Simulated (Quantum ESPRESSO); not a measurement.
# Magnetic state of Sr3Ru2O7 from several starts

Does Sr3Ru2O7 prefer parallel or opposed moments?

Calculated with Quantum ESPRESSO 7.5; PBEsol; plane waves with GBRV 1.5 PBEsol potentials, no spin-orbit coupling.

## Step 1: Set-up

It takes space group I4/mmm (No. 139, tetragonal). The conventional cell has a = 3.890 Å, b = 3.890 Å, c = 20.552 Å, α = 90.00°, β = 90.00°, γ = 90.00°. Nearest to Sr lie 12 O at 2.75 to 2.77 Å. Sr has 9 O at 2.45 to 2.76 Å nearest. Nearest to Ru lie 6 O at 1.95 to 2.01 Å. O has 2 Ru at 2.00 Å and 4 Sr at 2.75 Å nearest. O has 1 Ru at 2.01 Å and 5 Sr at 2.45 to 2.76 Å nearest. Nearest to O lie 2 Ru at 1.95 Å and 4 Sr at 2.68 to 2.77 Å. Farther neighbours and most contacts between anions are not listed.

Structure file:

```cif
data_structure
_symmetry_space_group_name_H-M 'P 1'
_symmetry_Int_Tables_number 1
_cell_length_a 10.6378
_cell_length_b 10.6378
_cell_length_c 10.6378
_cell_angle_alpha 158.928
_cell_angle_beta 158.928
_cell_angle_gamma 29.973
_cell_volume 155.52
loop_
_atom_site_label
_atom_site_type_symbol
_atom_site_fract_x
_atom_site_fract_y
_atom_site_fract_z
_atom_site_occupancy
Sr1 Sr 0.50000 0.50000 0.00000 1
Sr2 Sr 0.31440 0.31440 0.00000 1
Sr3 Sr 0.68560 0.68560 0.00000 1
Ru4 Ru 0.09720 0.09720 0.00000 1
Ru5 Ru 0.90280 0.90280 0.00000 1
O6 O 0.00000 0.00000 0.00000 1
O7 O 0.19520 0.19520 0.00000 1
O8 O 0.80480 0.80480 0.00000 1
O9 O 0.59610 0.09610 0.50000 1
O10 O 0.09610 0.59610 0.50000 1
O11 O 0.40390 0.90390 0.50000 1
O12 O 0.90390 0.40390 0.50000 1
```

The cell comes from the Crystallography Open Database.

## Step 2: Run 1 (ferro ++)

The signs are those of the starting moments on the seeded atoms, the atoms that are given a moment.

pw.in

```
&CONTROL
  calculation = 'scf'
  prefix = 'pwscf'
  outdir = './tmp'
  pseudo_dir = './pseudo'
  disk_io = 'nowf'
/
&SYSTEM
  ibrav = 0
  nat = 12
  ntyp = 3
  ecutwfc = 40
  ecutrho = 280
  nbnd = 70
  occupations = 'smearing'
  smearing = 'fd'
  degauss = 0.00367493
  nspin = 2
  starting_magnetization(1) = 0
  starting_magnetization(2) = 0.125
  starting_magnetization(3) = 0
/
&ELECTRONS
  conv_thr = 2.4d-08
  electron_maxstep = 150
  mixing_beta = 0.3
/
ATOMIC_SPECIES
Sr     87.6200 sr_pbesol_v1.uspp.F.UPF
Ru    101.0700 ru_pbesol_v1.2.uspp.F.UPF
O      15.9990 o_pbesol_v1.2.uspp.F.UPF
CELL_PARAMETERS angstrom
  -1.9451500000    1.9451500000   10.2759950000
   1.9451500000   -1.9451500000   10.2759950000
   1.9451500000    1.9451500000  -10.2759950000
ATOMIC_POSITIONS crystal
Sr      0.5000000000    0.5000000000    0.0000000000
Sr      0.3144000000    0.3144000000    0.0000000000
Sr      0.6856000000    0.6856000000    0.0000000000
Ru      0.0972000000    0.0972000000    0.0000000000
Ru      0.9028000000    0.9028000000    0.0000000000
O       0.0000000000    0.0000000000    0.0000000000
O       0.1952000000    0.1952000000    0.0000000000
O       0.8048000000    0.8048000000    0.0000000000
O       0.5961000000    0.0961000000    0.5000000000
O       0.0961000000    0.5961000000    0.5000000000
O       0.4039000000    0.9039000000    0.5000000000
O       0.9039000000    0.4039000000    0.5000000000
K_POINTS automatic
8 8 8 0 0 0
```

Started as:

```
OMP_NUM_THREADS=1 mpirun -n 4 pw.x -nk 4 -in pw.in > pw.out
```

Log:

```text
Program PWSCF v.7.5 starts

     Message from routine setup:
     using ibrav=0 with symmetry is DISCOURAGED, use correct ibrav instead

     K-points division:     npool     =       4
     Subspace diagonalization in iterative solution of the eigenvalue problem:

     G-vector sticks info
     --------------------
     sticks:   dense  smooth     PW     G-vecs:    dense   smooth      PW
     Sum        4497    2567    915                83095    35859    7599

     Using Slab Decomposition

     bravais-lattice index     =            0
     lattice parameter (alat)  =      20.1026  a.u.
     unit-cell volume          =    1049.5102 (a.u.)^3
     number of atoms/cell      =           12
     number of atomic types    =            3
     number of electrons       =       104.00
     number of Kohn-Sham states=           70
     kinetic-energy cutoff     =      40.0000  Ry
     charge density cutoff     =     280.0000  Ry
     scf convergence threshold =      2.4E-08
     mixing beta               =       0.3000
     number of iterations used =            8  plain     mixing
     Exchange-correlation= SLA  PW   PSX  PSC
                           (   1   4  10   8   0   0   0)

     celldm(1)=  20.102573  celldm(2)=   0.000000  celldm(3)=   0.000000
     celldm(4)=   0.000000  celldm(5)=   0.000000  celldm(6)=   0.000000

     crystal axes: (cart. coord. in units of alat)
               a(1) = (  -0.182852   0.182852   0.965987 )
               a(2) = (   0.182852  -0.182852   0.965987 )
               a(3) = (   0.182852   0.182852  -0.965987 )

     reciprocal axes: (cart. coord. in units 2 pi/alat)
               b(1) = (  0.000000  2.734448  0.517606 )
               b(2) = (  2.734448  0.000000  0.517606 )
               b(3) = (  2.734448  2.734448  0.000000 )

     PseudoPot. # 1 for Sr read from file:
     sr_pbesol_v1.uspp.F.UPF
     Pseudo is Ultrasoft + core correction, Zval = 10.0
     Generated by new atomic code, or converted to UPF format
     Using radial grid of  883 points,  6 beta functions with:
                l(1) =   0
                l(2) =   0
                l(3) =   1
                l(4) =   1
                l(5) =   2
                l(6) =   2
     Q(r) pseudized with  6 coefficients,  rinner =    1.400   1.400   1.400
                                                       1.400   1.400

     PseudoPot. # 2 for Ru read from file:
     ru_pbesol_v1.2.uspp.F.UPF
     Pseudo is Ultrasoft + core correction, Zval = 16.0
     Generated by new atomic code, or converted to UPF format
     Using radial grid of  967 points,  6 beta functions with:
                l(1) =   0
                l(2) =   0
                l(3) =   1
                l(4) =   1
                l(5) =   2
                l(6) =   2
     Q(r) pseudized with  8 coefficients,  rinner =    1.300   1.300   1.300
                                                       1.300   1.300

     PseudoPot. # 3 for O  read from file:
     o_pbesol_v1.2.uspp.F.UPF
     Pseudo is Ultrasoft + core correction, Zval =  6.0
     Generated by new atomic code, or converted to UPF format
     Using radial grid of  737 points,  5 beta functions with:
                l(1) =   0
                l(2) =   0
                l(3) =   1
                l(4) =   1
                l(5) =   2
     Q(r) pseudized with  8 coefficients,  rinner =    0.900   0.900   0.900
                                                       0.900   0.900

     atomic species   valence    mass     pseudopotential
     Sr               10.00    87.62000     Sr( 1.00)
     Ru               16.00   101.07000     Ru( 1.00)
     O                 6.00    15.99900     O ( 1.00)

     Starting magnetic structure
     atomic species   magnetization
     Sr              0.000
     Ru              0.125
     O               0.000

     16 Sym. Ops., with inversion, found

   Cartesian axes

     site n.     atom                  positions (alat units)
         1        Sr     tau(   1) = (   0.0000000   0.0000000   0.9659866  )
         2        Sr     tau(   2) = (   0.0000000   0.0000000   0.6074124  )
         3        Sr     tau(   3) = (  -0.0000000  -0.0000000   1.3245608  )
         4        Ru     tau(   4) = (  -0.0000000  -0.0000000   0.1877878  )
         5        Ru     tau(   5) = (  -0.0000000  -0.0000000   1.7441854  )
         6        O      tau(   6) = (   0.0000000   0.0000000   0.0000000  )
         7        O      tau(   7) = (   0.0000000   0.0000000   0.3771212  )
         8        O      tau(   8) = (   0.0000000   0.0000000   1.5548520  )
         9        O      tau(   9) = (   0.0000000   0.1828523   0.1856626  )
        10        O      tau(  10) = (   0.1828523   0.0000000   0.1856626  )
        11        O      tau(  11) = (   0.1828523  -0.0000000   0.7803240  )
        12        O      tau(  12) = (  -0.0000000   0.1828523   0.7803240  )

     number of k points=    59  Fermi-Dirac smearing, width (Ry)=  0.0037
                       cart. coord. in units 2pi/alat
        k(    1) = (   0.0000000   0.0000000   0.0000000), wk =   0.0019531
        k(    2) = (   0.3418060   0.3418060   0.0000000), wk =   0.0078125
        k(    3) = (   0.6836120   0.6836120   0.0000000), wk =   0.0078125
        k(    4) = (   1.0254180   1.0254180   0.0000000), wk =   0.0078125
        k(    5) = (  -1.3672241  -1.3672241   0.0000000), wk =   0.0039062
        [... 54 further k-points ...]

     Dense  grid:    83095 G-vectors     FFT dimensions: ( 108, 108, 108)

     Smooth grid:    35859 G-vectors     FFT dimensions: (  81,  81,  81)

     Check: negative core charge=   -0.000003
     Generating pointlists ...
     new r_m :   0.0950 (alat units)  1.9096 (a.u.) for type    1
     new r_m :   0.0754 (alat units)  1.5164 (a.u.) for type    2
     new r_m :   0.0754 (alat units)  1.5164 (a.u.) for type    3

     Initial potential from superposition of free atoms

     starting charge     101.9077, renormalised to     104.0000

     negative rho (up, down):  1.789E-01 1.607E-01
     Starting wfcs are   93 randomized atomic wfcs

     Self-consistent Calculation

     iteration #  1     ecut=    40.00 Ry     beta= 0.30
     Davidson diagonalization with overlap
     ethr =  1.00E-02,  avg # of iterations =  2.1

     negative rho (up, down):  1.758E-01 1.651E-01

     total energy              =    -824.28507857 Ry
     estimated scf accuracy    <       4.04472296 Ry

     total magnetization       =     3.12 Bohr mag/cell
     absolute magnetization    =     3.19 Bohr mag/cell

     iteration #  2     ecut=    40.00 Ry     beta= 0.30
     Davidson diagonalization with overlap
     ethr =  3.89E-03,  avg # of iterations =  2.0

     negative rho (up, down):  1.744E-01 1.681E-01

     total energy              =    -825.00657333 Ry
     estimated scf accuracy    <       0.35222984 Ry

     total magnetization       =     3.58 Bohr mag/cell
     absolute magnetization    =     3.67 Bohr mag/cell

     iteration #  3     ecut=    40.00 Ry     beta= 0.30
     Davidson diagonalization with overlap
     ethr =  3.39E-04,  avg # of iterations =  6.9

     negative rho (up, down):  1.737E-01 1.713E-01

     total energy              =    -825.03666618 Ry
     estimated scf accuracy    <       0.10255841 Ry

     total magnetization       =     3.07 Bohr mag/cell
     absolute magnetization    =     3.16 Bohr mag/cell

     [... further iterations left out ...]

     iteration # 14     ecut=    40.00 Ry     beta= 0.30
     Davidson diagonalization with overlap
     ethr =  2.10E-09,  avg # of iterations =  3.7

     negative rho (up, down):  1.727E-01 1.788E-01

     total energy              =    -825.04281029 Ry
     estimated scf accuracy    <       0.00000037 Ry

     total magnetization       =     2.94 Bohr mag/cell
     absolute magnetization    =     2.99 Bohr mag/cell

     iteration # 15     ecut=    40.00 Ry     beta= 0.30
     Davidson diagonalization with overlap
     ethr =  3.51E-10,  avg # of iterations =  2.0

     negative rho (up, down):  1.727E-01 1.788E-01

     total energy              =    -825.04280954 Ry
     estimated scf accuracy    <       0.00000020 Ry

     total magnetization       =     2.94 Bohr mag/cell
     absolute magnetization    =     2.99 Bohr mag/cell

     iteration # 16     ecut=    40.00 Ry     beta= 0.30
     Davidson diagonalization with overlap
     ethr =  1.92E-10,  avg # of iterations =  3.4

     negative rho (up, down):  1.727E-01 1.788E-01

     total energy              =    -825.04281069 Ry
     estimated scf accuracy    <       0.00000004 Ry

     total magnetization       =     2.93 Bohr mag/cell
     absolute magnetization    =     2.97 Bohr mag/cell

     iteration # 17     ecut=    40.00 Ry     beta= 0.30
     Davidson diagonalization with overlap
     ethr =  3.74E-11,  avg # of iterations =  2.3

     negative rho (up, down):  1.727E-01 1.788E-01

     Magnetic moment per site  (integrated on atomic sphere of radius R)
     atom   1 (R=0.095)  charge=  6.9984  magn=  0.0056
     atom   2 (R=0.095)  charge=  7.0170  magn=  0.0027
     atom   3 (R=0.095)  charge=  7.0170  magn=  0.0027
     atom   4 (R=0.075)  charge= 11.1381  magn=  0.7603
     atom   5 (R=0.075)  charge= 11.1381  magn=  0.7603
     atom   6 (R=0.075)  charge=  5.3482  magn=  0.1203
     atom   7 (R=0.075)  charge=  5.2841  magn=  0.0302
     atom   8 (R=0.075)  charge=  5.2841  magn=  0.0302
     atom   9 (R=0.075)  charge=  5.3804  magn=  0.1373
     atom  10 (R=0.075)  charge=  5.3804  magn=  0.1373
     atom  11 (R=0.075)  charge=  5.3804  magn=  0.1373
     atom  12 (R=0.075)  charge=  5.3804  magn=  0.1373

     End of self-consistent calculation

     Number of k-points >= 100: set verbosity='high' to print the bands.

     the Fermi energy is    12.1875 ev

!    total energy              =    -825.04281078 Ry
     estimated scf accuracy    <          8.5E-09 Ry
     smearing contrib. (-TS)   =      -0.00412393 Ry
     internal energy E=F+TS    =    -825.03868685 Ry

     The total energy is F=E-TS. E is the sum of the following terms:
     one-electron contribution =    -328.57167298 Ry
     hartree contribution      =     223.00893263 Ry
     xc contribution           =    -156.71921941 Ry
     ewald contribution        =    -562.75672709 Ry

     total magnetization       =     2.93 Bohr mag/cell
     absolute magnetization    =     2.98 Bohr mag/cell

     convergence has been achieved in  17 iterations

=------------------------------------------------------------------------------=
   JOB DONE.
=------------------------------------------------------------------------------=
```

Run time: 35 min. Hardware: 4 MPI ranks of Intel Xeon Platinum 8259CL at 2.50GHz (Skylake/Cascade Lake), shared host; peak memory 2.5 GiB.

Spin moment in the atom's sphere by atom:

```csv
atom,spin moment in the atom's sphere (μB)
Sr1,0.006
Sr2,0.003
Sr3,0.003
Ru4,0.760
Ru5,0.760
O6,0.120
O7,0.030
O8,0.030
O9,0.137
O10,0.137
O11,0.137
O12,0.137
```

Numbers from this step:

| Item | Value |
| --- | --- |
| smearing term TS | 0.05611 eV |
| magnetization | 2.928 μB |
| absolute magnetization | 2.976 μB |
| final state | ferromagnetic |

(Part 1 of 2 ends here.)

[Logs and program files are shortened in this print: banners, set-up blocks, solver, clock and traceback lines can be left out without a mark of their own.]

[Logs are printed without paths, hosts, clocks, repeated set-up lines and the standing remarks that a program may print on its own settings, such as how far it seeks lower states.]

[Hosts, paths, dates, database ids (printed as entryN), source tags and the programs' standing remarks are cut or masked in the printed files.]

[Where a cell is said to come from a database of computed structures, the database is the Materials Project.]
